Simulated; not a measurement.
## CsPbCl3 (model cell, started as cubic perovskite with Pb in the octahedra): the cell at rest

It takes space group Pm-3m (No. 221, cubic). Conventional cell: a = 5.735 Å, b = 5.735 Å, c = 5.735 Å, α = 90.00°, β = 90.00°, γ = 90.00°. Nearest to Cs lie 12 Cl at 4.06 Å. Nearest to Pb lie 6 Cl at 2.87 Å. Nearest to Cl lie 2 Pb at 2.87 Å and 4 Cs at 4.06 Å. Farther neighbours and most contacts between anions are not listed.

```xyz
5
Lattice="5.7354 0.0000 0.0000 0.0000 5.7354 0.0000 0.0000 0.0000 5.7354" Properties=species:S:1:pos:R:3 pbc="T T T"
Cs    0.0000    0.0000    0.0000
Pb    2.8677    2.8677    2.8677
Cl    2.8677    2.8677    0.0000
Cl    2.8677    0.0000    2.8677
Cl    0.0000    2.8677    2.8677
```

| Item | Value |
| --- | --- |
| method | DFT PBE, scalar-relativistic, plane waves, PAW; PAW set soft_1 |
| program | unnamed code |
| settings of one run | cutoff 420 eV, 8×8×8 k-mesh, fixed occupations, PAW set soft 1 |
| cost | 4 runs, 12 s in all on 8 threads of Arm Neoverse V1, shared host (the runs of this entry) |
| notes | Spin-orbit coupling is left out, which can matter for the heavy elements here. The starting cell was built on a prototype and not taken from a measurement, so the phase need not exist. |
| space group after relaxation (within 0.01 Å) | Pm-3m |
| lattice constant a | 5.735 Å |
| lattice constant b | 5.735 Å |
| lattice constant c | 5.735 Å |
| volume per atom | 37.7 Å³ |
| gap on the k-mesh | 2.22 eV |

The forces vanish by symmetry and the pressure is -0.003 GPa, within the tolerances set. The cell now holds 37.73 Å³/atom. The relaxation keeps the symmetry of its start, so it says nothing on stability against lower symmetry.

[Logs are printed without paths, hosts, clocks, repeated set-up lines and the standing remarks that a program may print on its own settings, such as how far it seeks lower states.]

[Hosts, paths, dates, database ids (printed as entryN), source tags and the programs' standing remarks are cut or masked in the printed files.]
